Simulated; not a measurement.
# TiS2 monolayer (1T): energy less the reference against strain, fitted and tested on a withheld row

System: TiS2 monolayer (1T), 1 Ti and 2 S in the cell.

Method: DFT LDA, scalar-relativistic, plane waves, PAW; PAW set soft_1. Settings shared by all rows: cutoff 420 eV, 15×15×1 k-mesh. The width is clamped, so the contraction across the strain that a free sheet shows is left out. The starting cell was built on a prototype and not taken from a measurement. The PAW files were made for PBE; the program adapts parts of them to the functional of the run, but their partial waves stay those of PBE, an approximation that was not tested in this session. Only the zone centre was solved, so an instability at another wavevector cannot show here.

Energies are extrapolated to zero smearing, and E0 is that at rest; the cell is clamped and the atoms are relaxed; all runs use 15×15×1 k points and Methfessel-Paxton smearing of 0.2 eV.

Results; the value marked ? is withheld:

| strain (%) | energy less the reference (meV/atom) |
| --- | --- |
| -3 | 7.49 |
| -2 | 3.37 |
| -1 | 0.88 |
| 0 | 0.00 |
| 1 | 0.76 |
| 2 | 3.16 |
| 3 | 7.09 |
| 4 | 12.44 |
| 5 | ? |

**Question.** Fit the rows given and predict the energy less the reference at strain = 5 %.

**Law.** Counted from rest, the energy starts with the square of the strain, and a cubic term holds the first anharmonic part. In symbols, E = c2 x² + c3 x³, x in %, with energy less the reference in meV/atom.

**Fit.** Least squares on 7 rows gives c2 = 0.81062 and c3 = -0.0081832.

| strain (%) | computed | fit | computed − fit |
| --- | --- | --- | --- |
| -3 | 7.49 | 7.517 | -0.027 |
| -2 | 3.37 | 3.308 | 0.062 |
| -1 | 0.88 | 0.819 | 0.061 |
| 1 | 0.76 | 0.802 | -0.042 |
| 2 | 3.16 | 3.177 | -0.017 |
| 3 | 7.09 | 7.075 | 0.015 |
| 4 | 12.44 | 12.446 | -0.006 |

The cubic term is negative, so stretching costs less than compression of the same size.

**Prediction.** At strain = 5 % the law predicts 19.243 meV/atom. The computed value is 19.15 meV/atom, 0.093 below the prediction. The row lies beyond the fitted rows, so this is an extrapolation. The miss is 2.4 times the rms residual of the fit, 0.039.

Measured cost of this study's runs, whether or not they are used above (LDA, TiS2, 3 atoms, k-mesh 15×15×1, cutoff 420 eV), all on 4 threads of Arm Neoverse V1, shared host:

| run | runs | wall time |
| --- | --- | --- |
| cell relaxation | 2 | 13 to 15 s each |
| DFPT phonons | 9 | 67 s to 1.7 min each |
| relaxation of atoms | 8 | 19 to 26 s each |

[Hosts, paths, dates, database ids (printed as entryN), source tags and the programs' standing remarks are cut or masked in the printed files.]
